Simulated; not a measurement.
# Al wire along [100], 5 atoms a period: bands by functional and under strain

What gap, if any, does the Al wire along [100], 5 atoms a period have, and how does it change with the functional and under strain?

Program: an electronic-structure code. Level of theory: DFT PBE, plane waves, PAW; relaxation of a wire's period, in the first sound run; inputs show where later runs differ. Results are calculated unless marked as measured.

This is a report of a sequence of runs, with most program output left out.

## Step 1: The structure

The cell holds 5 atoms: 5 Al. Cell: a = 10.840 Å, b = 10.840 Å, c = 4.040 Å, α = 90.0°, β = 90.0°, γ = 90.0°. Vacuum lies along a and b. The structure's axis is c.

## Step 2: Relaxation of atoms and period

Band widths follow the bond lengths, so the wire is relaxed first. The atoms and the third cell vector are free; the box across stays fixed as vacuum. A Fermi-Dirac smearing is set since the result may be a metal. The pressure printed is a third of the stress's trace over the whole box, vacuum included; only the stress along the axis is relaxed.

Contents of input.yaml:

```yaml
crystal:
  lattice:
    - [10.84, 0.0, 0.0]
    - [0.0, 10.84, 0.0]
    - [0.0, 0.0, 4.04]
  atoms:
    - { symbol: Al, position: [0.5, 0.5, 0.0] }
    - { symbol: Al, position: [0.313653137, 0.5, 0.5] }
    - { symbol: Al, position: [0.5, 0.313653137, 0.5] }
    - { symbol: Al, position: [0.5, 0.686346863, 0.5] }
    - { symbol: Al, position: [0.686346863, 0.5, 0.5] }
kpoints:
  mp_grid: { grid: [1, 1, 20] }
scf:
  occupations: { method: fermi_dirac, width: 0.05 }
hamiltonian:
  xc: pbe
relax:
  cell: { fix: [a, b, alpha, beta, gamma] }
  max_steps: 60
```

Run with:

```sh
dft run input.yaml --threads 8 --pin off --max-ram 16384MiB --backend cpu --events-out ev --progress --plain --runs-dir out
```

The job ended after 7.4 s (8 threads of Arm Neoverse V2, shared host; peak memory 0.82 GiB; 37 s of CPU time).

Step by step:

| step | energy less that of the first step (eV) | largest force component (eV/Å) | pressure (GPa) | volume (Å³) |
| --- | --- | --- | --- | --- |
| 1 | 0.0000 | 0.7133 | -1.15 | 474.72 |
| 2 | -0.2170 | 0.0364 | -0.22 | 464.72 |
| 3 | -0.2382 | 0.0415 | -0.13 | 455.91 |
| 4 | -0.2467 | 0.0189 | -0.11 | 447.52 |
| 5 | -0.2505 | 0.0112 | -0.10 | 441.59 |
| 6 | -0.2494 | 0.0339 | -0.09 | 437.10 |
| 7 | -0.2507 | 0.0025 | -0.10 | 440.61 |
| 8* | -0.2497 | 0.0024 | -0.10 | 440.61 |

Relaxation steps marked * repeat the geometry before them on a plane-wave basis chosen anew for their cell, so energy and pressure can jump there. Relaxation step 6 was tried and not accepted.

Forces are held to the 16 operations that the run works with; a distortion that breaks them can't arise in this run.

```
cell as run  before  after  change
      c (Å)   4.040  3.750  -7.2 %
```

The atoms that moved most (Å, along periodic axes as changes of fractional coordinates times the final cell, across vacuum about the mean position):

| atom | dx | dy | dz | length |
| --- | --- | --- | --- | --- |
| Al4 | 0.000 | -0.073 | 0.000 | 0.073 |
| Al5 | -0.073 | 0.000 | 0.000 | 0.073 |
| Al3 | 0.000 | 0.073 | 0.000 | 0.073 |
| Al2 | 0.073 | 0.000 | 0.000 | 0.073 |

Final coordinates:

```xyz
5
Lattice="10.8400 0.0000 0.0000 0.0000 10.8400 0.0000 0.0000 0.0000 3.7497" Properties=species:S:1:pos:R:3
Al    5.4200    5.4200    0.0000
Al    3.4727    5.4200    1.8748
Al    5.4200    3.4727    1.8748
Al    5.4200    7.3673    1.8748
Al    7.3673    5.4200    1.8748
```

This step gave:

- energy at zero smearing: -2682.3998 eV
- cell length along the wire: 3.750 Å

The cell's length comes to 3.750 Å with spin left out.

## Step 3: The perfect wire

This step: DFT PBE, plane waves, PAW; channels and complex bands of a perfect wire.

At the relaxed period the Bloch states of the perfect wire are found at each energy: those that move forward count the open channels, and those that decay describe how a disturbance dies away inside the wire itself. An energy step of 0.035 eV is under the 0.039 eV that the program asks for its thermal average at 300 K.

Contents of input.yaml:

```yaml
crystal:
  lattice:
    - [10.84, 0.0, 0.0]
    - [0.0, 10.84, 0.0]
    - [0.0, 0.0, 3.7496837359]
  atoms:
    - { symbol: Al, position: [0.5, 0.5, 0.0] }
    - { symbol: Al, position: [0.320362545, 0.5, 0.5] }
    - { symbol: Al, position: [0.5, 0.320362545, 0.5] }
    - { symbol: Al, position: [0.5, 0.679637455, 0.5] }
    - { symbol: Al, position: [0.679637455, 0.5, 0.5] }
kpoints:
  mp_grid: { grid: [1, 1, 22] }
  band_path: { path: ["Γ", Z], npoints: 50 }
scf:
  occupations: { method: fermi_dirac, width: 0.05 }
hamiltonian:
  xc: pbe
output:
  transmission:
    e_range: [-2, 2]
    de: 0.035
    kmesh: [1, 1]
    reduced_basis: true
    leads: [[0, 0]]
  dos: { e_range: [-5, 4] }
  write_potential: true
  write_density: true
  volumetric_format: npy
  elf: true
```

The job ended after 48 s (8 threads; peak memory 1.6 GiB; 4 min of CPU time).

This step gave:

* energy at zero smearing: -2682.4066 eV
* channels at the energy nearest the Fermi level, one spin: 4
* conductance of the lead as this run defines it: 4.000 G₀
* band gap: 0 eV

The open channels of the lead, one spin by energy, zero at the Fermi level:

```csv
energy (eV),"open channels of the lead, one spin"
-2.000,2
-1.790,5
-1.615,3
-1.405,5
-1.195,5
-0.985,6
-0.810,6
-0.600,5
-0.390,5
-0.215,4
-0.005,4
0.205,3
0.415,2
0.590,4
0.800,0
1.010,0
1.185,5
1.395,5
1.605,5
1.815,5
```

The slowest values at each energy, most degenerate partners merged, listed up to 1.5 1/Å. The Im kz of the slowest decaying states by energy, zero at the Fermi level:

```csv
energy (eV),decay 1 (Å⁻¹),decay 2 (Å⁻¹),decay 3 (Å⁻¹),decay 4 (Å⁻¹)
-2.000,0.0864,0.244,0.553,0.875
-1.790,0.491,0.839,1.09,1.17
-1.615,0.0316,0.431,0.807,1.07
-1.405,0.345,0.768,1.04,1.13
-1.195,0.224,0.726,1.01,1.11
-0.985,0.681,0.986,1.08,1.08
-0.810,0.641,0.961,1.06,1.06
-0.600,0.0957,0.589,0.930,1.03
-0.390,0.135,0.531,0.899,1.01
-0.215,0.122,0.152,0.477,0.871
-0.005,0.162,0.173,0.402,0.837
0.205,0.0318,0.163,0.202,0.307
0.415,0.0253,0.157,0.157,0.159
0.590,0.0583,0.145,0.203,0.227
0.800,0.0288,0.0775,0.123,0.231
1.010,0.0136,0.0854,0.0889,0.229
1.185,0.0945,0.224,0.268,0.605
1.395,0.0977,0.213,0.275,0.553
1.605,0.0975,0.198,0.278,0.495
1.815,0.0938,0.176,0.277,0.427
```

The electronic bands at the labelled points (eV, zero at the Fermi level):

```csv
point,band 4,band 5,band 6,band 7,band 8,band 9,band 10,band 11
Γ,-2.43,-1.81,-1.05,0.38,0.49,0.49,2.32,2.32
halfway,-2.93,-1.85,-1.26,-0.56,0.43,0.43,1.05,1.05
Z,-3.61,-1.81,-1.81,-0.75,-0.38,0.20,1.17,1.84
```

Valence density in the ca plane at fractional y = 0.500, with atoms of Al within 0.2 Å of it. It is the smooth field of the valence electrons, not physical close to the nuclei.

Values in e/Å³, 24 rows by 14 columns, each cell a mean:
```
0.00 0.00 0.00 0.00 0.00 0.00 0.00 0.00 0.00 0.00 0.00 0.00 0.00 0.00
0.00 0.00 0.00 0.00 0.00 0.00 0.00 0.00 0.00 0.00 0.00 0.00 0.00 0.00
0.00 0.00 0.00 0.01 0.01 0.01 0.01 0.01 0.01 0.01 0.01 0.00 0.00 0.00
0.01 0.01 0.01 0.02 0.02 0.03 0.03 0.03 0.03 0.02 0.02 0.01 0.01 0.01
0.02 0.02 0.03 0.04 0.06 0.08 0.09 0.09 0.09 0.07 0.05 0.04 0.03 0.02
0.03 0.04 0.06 0.09 0.12 0.15 0.16 0.16 0.16 0.14 0.11 0.08 0.05 0.04
0.06 0.07 0.10 0.14 0.16 0.15 0.12 0.11 0.13 0.15 0.16 0.13 0.09 0.07
0.09 0.10 0.14 0.18 0.18 0.12 0.08 0.08 0.09 0.14 0.18 0.17 0.13 0.10
0.13 0.15 0.17 0.21 0.21 0.18 0.13 0.12 0.14 0.19 0.22 0.20 0.16 0.14
0.19 0.20 0.21 0.23 0.23 0.23 0.21 0.20 0.21 0.23 0.23 0.22 0.21 0.19
0.13 0.16 0.21 0.24 0.23 0.21 0.19 0.19 0.20 0.22 0.24 0.24 0.20 0.15
0.07 0.09 0.15 0.23 0.24 0.20 0.17 0.17 0.18 0.21 0.24 0.22 0.13 0.08
0.09 0.11 0.17 0.24 0.23 0.20 0.18 0.17 0.18 0.21 0.24 0.23 0.16 0.10
0.17 0.19 0.22 0.24 0.23 0.22 0.21 0.20 0.21 0.22 0.24 0.24 0.22 0.18
0.17 0.17 0.19 0.22 0.23 0.22 0.19 0.17 0.19 0.22 0.23 0.21 0.19 0.17
0.11 0.13 0.15 0.19 0.20 0.15 0.10 0.09 0.11 0.16 0.20 0.18 0.15 0.12
0.08 0.09 0.12 0.16 0.17 0.13 0.09 0.08 0.10 0.14 0.17 0.15 0.11 0.09
0.05 0.06 0.08 0.12 0.15 0.16 0.15 0.14 0.15 0.16 0.15 0.11 0.07 0.05
0.03 0.03 0.04 0.07 0.09 0.12 0.13 0.14 0.13 0.11 0.09 0.06 0.04 0.03
0.01 0.01 0.02 0.03 0.04 0.05 0.06 0.06 0.06 0.05 0.04 0.02 0.02 0.01
0.00 0.01 0.01 0.01 0.01 0.02 0.02 0.02 0.02 0.02 0.01 0.01 0.01 0.01
0.00 0.00 0.00 0.00 0.00 0.00 0.01 0.01 0.01 0.00 0.00 0.00 0.00 0.00
0.00 0.00 0.00 0.00 0.00 0.00 0.00 0.00 0.00 0.00 0.00 0.00 0.00 0.00
0.00 0.00 0.00 0.00 0.00 0.00 0.00 0.00 0.00 0.00 0.00 0.00 0.00 0.00
```
Columns run along c (3.7 Å), rows up along a (10.8 Å). Atoms in or near the plane, at fractional coordinates: Al at (0.00, 0.50), Al at (0.50, 0.32), Al at (0.50, 0.68).

Electrostatic potential energy in the ca plane at fractional y = 0.500, with atoms of Al within 0.2 Å of it. With pseudopotentials it is smooth inside the atoms' cores, unlike the true potential.

Ten even steps from '_' (-19 eV) to '@' (2 eV), each cell a mean:
```
@@@@@@@@@@@@@@@@@@@@@@@@@@@@
@@@@@@@@@@@@@@@@@@@@@@@@@@@@
@@@@@@@@@@@@@@@@@@@@@@@@@@@@
@@@@@@@@@@@@@@@@@@@@@@@@@@@@
@@@@@@@@%%%%######%%%%@@@@@@
@@@@%%##**==::::--==**%%@@@@
@@@@%%**::__....____--**%%@@
@@%%##==____==++--__..**%%@@
%%%%##++::__....____--**##%%
==++******==--::--++******++
____..==**##########**--____
++--__::**%%%%@@%%##++____==
--..__::**%%%%%%%%##++..__::
....--++**##******##**++::..
######**==::____..::++**####
@@%%##++..__--==::__::**%%%%
@@@@##++____==++--__..**%%@@
@@@@%%**==..______..==##%%@@
@@@@@@%%##**++++++**##%%@@@@
@@@@@@@@@@%%%%%%%%%%@@@@@@@@
@@@@@@@@@@@@@@@@@@@@@@@@@@@@
@@@@@@@@@@@@@@@@@@@@@@@@@@@@
@@@@@@@@@@@@@@@@@@@@@@@@@@@@
@@@@@@@@@@@@@@@@@@@@@@@@@@@@
```
Columns run along c (3.7 Å; values clipped at the 3rd and 97th percentile), rows up along a (10.8 Å). Atoms in or near the plane, at fractional coordinates: Al at (0.00, 0.50), Al at (0.50, 0.32), Al at (0.50, 0.68).

ELF in the ca plane at fractional y = 0.500, with atoms of Al within 0.2 Å of it. It is the smooth field of the valence electrons, not physical close to the nuclei.

Ten even steps from '0' (0.00) to '9' (0.96), each cell a mean:
```
00000011100000
00001334321000
00024677764100
00257899987410
01479999998631
23689999999852
34688644468864
45686246236765
56676311147765
56777644467776
12576544466642
20266544467511
10366544467520
35676544566764
66777532367766
55676223136765
35787345347864
24689876789863
12589999999742
01368999998521
00146888876310
00013466542100
00001122210000
00000000000000
```
Columns run along c (3.7 Å), rows up along a (10.8 Å). Atoms in or near the plane, at fractional coordinates: Al at (0.00, 0.50), Al at (0.50, 0.32), Al at (0.50, 0.68).

By hand: the program gives 2.6372 × 10^14 S/m² over the cell's cross-section of 117.51 Å² = 1.175 × 10^-18 m², so one cell conducts 3.099 × 10^-4 S. Divided by G0 = 2e²/h = 7.748 × 10^-5 S this is 4.00 G0, a resistance of 3.23 kΩ.

At the computed energy nearest the Fermi level there are 4 channels a spin, and the thermal average gives 4.00 G₀.

## Step 4: Another level of theory, level LDA, cutoff 420 eV

This step: DFT LDA, plane waves, PAW; bands of a perfect wire at the PBE geometry.

The atoms stay at the PBE geometry and the functional changes. At fixed atoms LDA and the gradient-corrected functionals usually give like bands; this run checks that. Against the first PBE run of this kind, the mesh along the wire has 17 points against 22.

input.yaml, the sections that differ from step 3:

```yaml
kpoints:
  mp_grid: { grid: [1, 1, 17] }
  band_path: { path: ["Γ", Z], npoints: 50 }
hamiltonian:
  xc: lda
# crystal, scf: as in step 3
# output: removed
```

The job ended after 2.2 s (8 threads; peak memory 0.73 GiB).

This step gave:

- energy at zero smearing: -2558.5147 eV

The electronic bands at the labelled points (eV, zero at the Fermi level):

```csv
point,band 4,band 5,band 6,band 7,band 8,band 9,band 10,band 11
Γ,-2.39,-1.76,-0.98,0.46,0.55,0.55,2.35,2.35
halfway,-2.85,-1.81,-1.20,-0.49,0.51,0.51,1.11,1.11
Z,-3.56,-1.72,-1.72,-0.72,-0.30,0.27,1.24,1.91
```

Bands cross the Fermi level, as under PBE at the relaxed period.

## Step 5: Levels at the same atoms, level PBEsol, cutoff 420 eV

This step: DFT PBEsol, plane waves, PAW; bands of a perfect wire at the PBE geometry.

Changes to input.yaml since step 4:

```diff
@@ -17,2 +17,2 @@
 hamiltonian:
-  xc: lda
+  xc: pbesol
```

Elapsed: 1.9 s, on 8 threads; peak memory 0.74 GiB; 10 s of CPU time.

Bands cross the Fermi level, as under PBE at the relaxed period.

## Step 6: Another level of theory, level r2SCAN, cutoff 500 eV

This step: DFT r2SCAN, plane waves, PAW; bands of a perfect wire at the PBE geometry.

The atoms stay at the PBE geometry and the functional changes. r2SCAN also reads the kinetic-energy density; it often gives larger moments and wider gaps than PBE, at a higher cost. Against the first PBE run of this kind, the cutoff is 500 eV against 420 and the mesh along the wire has 17 points against 22.

Changes to input.yaml since step 5:

```diff
@@ -17,2 +17,2 @@
 hamiltonian:
-  xc: pbesol
+  xc: r2scan
```

The job ended after 4.2 s (8 threads; peak memory 1.4 GiB).

Bands cross the Fermi level, as under PBE at the relaxed period.

## Step 7: At a strained period, period over the relaxed period 0.94, k-mesh 1×1×18

This step: DFT PBE, plane waves, PAW; relaxation at a fixed period.

The period is set to 0.94 times the relaxed one and the atoms relax within it: strain changes bond lengths and angles, which shifts the bands against each other. Against the first PBE run of this kind, the mesh along the wire has 18 points against 22.

The cell differs from the one that the last finished run ended in (c 3.750 → 3.525 Å).

Changes to input.yaml since step 6:

```diff
@@ -4,3 +4,3 @@
     - [0.0, 10.84, 0.0]
-    - [0.0, 0.0, 3.7496837359]
+    - [0.0, 0.0, 3.5247027117]
   atoms:
@@ -12,3 +12,3 @@
 kpoints:
-  mp_grid: { grid: [1, 1, 17] }
+  mp_grid: { grid: [1, 1, 18] }
   band_path: { path: ["Γ", Z], npoints: 50 }
@@ -17,2 +17,7 @@
 hamiltonian:
-  xc: r2scan
+  xc: pbe
+relax:
+  max_steps: 40
+  f_tol: 0.02
+output:
+  stress: true
```

It took 3.2 s on 8 threads; peak memory 0.74 GiB.

The steps of the relaxation:

| step | energy less that of the first step (eV) | largest force component (eV/Å) |
| --- | --- | --- |
| 1 | 0.0000 | 0.2594 |
| 2 | -0.0184 | 0.0041 |
| 3 | -0.0184 | 0.0040 |

The run keeps the 16 symmetry operations that it works with, so distortions that break them were not tested.

The atoms that moved most (Å):

```csv
atom,dx,dy,dz,length
Al4,0.000,0.036,0.000,0.036
Al5,0.036,0.000,0.000,0.036
Al3,0.000,-0.036,0.000,0.036
Al2,-0.036,0.000,0.000,0.036
```

Final coordinates:

```
Al
1.0
    10.84000    0.00000    0.00000
     0.00000   10.84000    0.00000
     0.00000    0.00000    3.52470
Al
5
Direct
  0.50000 0.50000 0.00000
  0.31703 0.50000 0.50000
  0.50000 0.31703 0.50000
  0.50000 0.68297 0.50000
  0.68297 0.50000 0.50000
```

Numbers from this step:

* energy at zero smearing: -2682.3047 eV

The electronic bands at the labelled points (eV, zero at the Fermi level):

```
  point  band 4  band 5  band 6  band 7  band 8  band 9  band 10  band 11
      Γ   -2.93   -2.22   -1.35    0.04    0.04    1.20     1.97     1.97
halfway   -2.59   -2.24   -1.57   -0.75    0.52    0.52     0.79     0.79
      Z   -3.55   -2.13   -2.13   -0.73   -0.41    0.28     0.69     1.77
```

Bands cross the Fermi level, as under PBE at the relaxed period.

## Step 8: At a strained period, period over the relaxed period 1.06, k-mesh 1×1×16

The period is set to 1.06 times the relaxed one and the atoms relax within it: strain changes bond lengths and angles, which shifts the bands against each other. Against the first PBE run of this kind, the mesh along the wire has 16 points against 22.

The cell differs from the one that the last finished run ended in (c 3.525 → 3.975 Å).

Changes to input.yaml since step 7:

```diff
@@ -4,3 +4,3 @@
     - [0.0, 10.84, 0.0]
-    - [0.0, 0.0, 3.5247027117]
+    - [0.0, 0.0, 3.97466476]
   atoms:
@@ -12,3 +12,3 @@
 kpoints:
-  mp_grid: { grid: [1, 1, 18] }
+  mp_grid: { grid: [1, 1, 16] }
   band_path: { path: ["Γ", Z], npoints: 50 }
```

The job ended after 3.5 s (8 threads; peak memory 0.79 GiB).

Relaxation path:

```
step  energy less that of the first step (eV)  largest force component (eV/Å)
   1                                   0.0000                          0.2324
   2                                  -0.0152                          0.0432
   3                                  -0.0157                          0.0005
```

The run keeps the 16 symmetry operations that it works with, so distortions that break them were not tested.

The atoms that moved most (Å):

| atom | dx | dy | dz | length |
| --- | --- | --- | --- | --- |
| Al2 | 0.034 | 0.000 | 0.000 | 0.034 |
| Al3 | 0.000 | 0.034 | 0.000 | 0.034 |
| Al4 | 0.000 | -0.034 | 0.000 | 0.034 |
| Al5 | -0.034 | 0.000 | 0.000 | 0.034 |

The relaxed structure:

```cif
data_structure
_symmetry_space_group_name_H-M 'P 1'
_symmetry_Int_Tables_number 1
_cell_length_a 10.8400
_cell_length_b 10.8400
_cell_length_c 3.9747
_cell_angle_alpha 90.000
_cell_angle_beta 90.000
_cell_angle_gamma 90.000
_cell_volume 467.05
loop_
_atom_site_label
_atom_site_type_symbol
_atom_site_fract_x
_atom_site_fract_y
_atom_site_fract_z
_atom_site_occupancy
Al1 Al 0.50000 0.50000 0.00000 1
Al2 Al 0.32347 0.50000 0.50000 1
Al3 Al 0.50000 0.32347 0.50000 1
Al4 Al 0.50000 0.67653 0.50000 1
Al5 Al 0.67653 0.50000 0.50000 1
```

Numbers from this step:

| Property | Result |
| --- | --- |
| energy at zero smearing | -2682.3630 eV |

The electronic bands at the labelled points (eV, zero at the Fermi level):

```csv
point,band 4,band 5,band 6,band 7,band 8,band 9,band 10,band 11
Γ,-1.82,-1.29,-0.65,0.00,1.06,1.06,2.08,2.80
halfway,-2.94,-1.35,-0.80,-0.26,0.55,0.55,1.51,1.51
Z,-3.46,-1.30,-1.30,-0.54,-0.12,0.29,1.80,2.12
```

Bands cross the Fermi level, as under PBE at the relaxed period.

## Step 9: A varied input: magnetization = {"spin_polarized": true}

This step: DFT LDA, plane waves, PAW; bands of a perfect wire at the PBE geometry; changed: magnetization = {"spin_polarized": true}.

The atoms of the band run (LDA) are kept and the input is varied, to see whether the result depends on it.

Changes to input.yaml since step 8:

```diff
@@ -4,3 +4,3 @@
     - [0.0, 10.84, 0.0]
-    - [0.0, 0.0, 3.97466476]
+    - [0.0, 0.0, 3.7496837359]
   atoms:
@@ -12,3 +12,3 @@
 kpoints:
-  mp_grid: { grid: [1, 1, 16] }
+  mp_grid: { grid: [1, 1, 17] }
   band_path: { path: ["Γ", Z], npoints: 50 }
@@ -17,7 +17,4 @@
 hamiltonian:
-  xc: pbe
-relax:
-  max_steps: 40
-  f_tol: 0.02
-output:
-  stress: true
+  xc: lda
+magnetization:
+  spin_polarized: true
```

Run time: 2.6 s. Hardware: 8 threads; peak memory 0.76 GiB.

Numbers from this step:

| Property | Result |
| --- | --- |
| energy at zero smearing | -2558.5147 eV |

It took 2.6 s against 2.2 s for the run it varies.

## Step 10: A varied input

This step: DFT LDA, plane waves, PAW; bands of a perfect wire at the PBE geometry; changed: accuracy = "low", crystal.symmetry = {"detect": false}.

Changes to input.yaml since step 9:

```diff
@@ -11,2 +11,3 @@
     - { symbol: Al, position: [0.679637455, 0.5, 0.5] }
+  symmetry: { detect: false }
 kpoints:
@@ -18,3 +19,2 @@
   xc: lda
-magnetization:
-  spin_polarized: true
+accuracy: low
```

The job ended after 2.6 s (8 threads; peak memory 0.68 GiB; 17 s of CPU time).

Residual by cycle:

cycle, log10 residual and a bar from the least value:
```
        1       -1.5 ##############################
        2       -2.4 #########################
        3       -3.2 #####################
        4       -4.5 ##############
        5       -5.6 #########
        6       -6.7 ####
        7       -7.4
```

The run finished with changed settings (accuracy = "low" and crystal.symmetry = {"detect": false}); it serves as a test.

## Step 11: What came out

```json
{
  "cell length, PBE": "3.750 Å",
  "conductance, PBE": "4.00 G₀",
  "gap, period scaled by 0.94": "none",
  "gap, period scaled by 1.06": "none"
}
```

What this shows: Under PBE the cell's length is 3.75 Å, and it is a metal with 4 channels a spin next to the Fermi level, 4.00 G₀ at 300 K. A perfect wire passes every open channel, so the conductance counts half a G₀ for each forward-moving state at the Fermi level, spin by spin. Transport is coherent and elastic here: the atoms are frozen, so scattering by vibrations plays no part.

[Logs are printed without paths, hosts, clocks, repeated set-up lines and the standing remarks that a program may print on its own settings, such as how far it seeks lower states.]

[Hosts, paths, dates, database ids (printed as entryN), source tags and the programs' standing remarks are cut or masked in the printed files.]
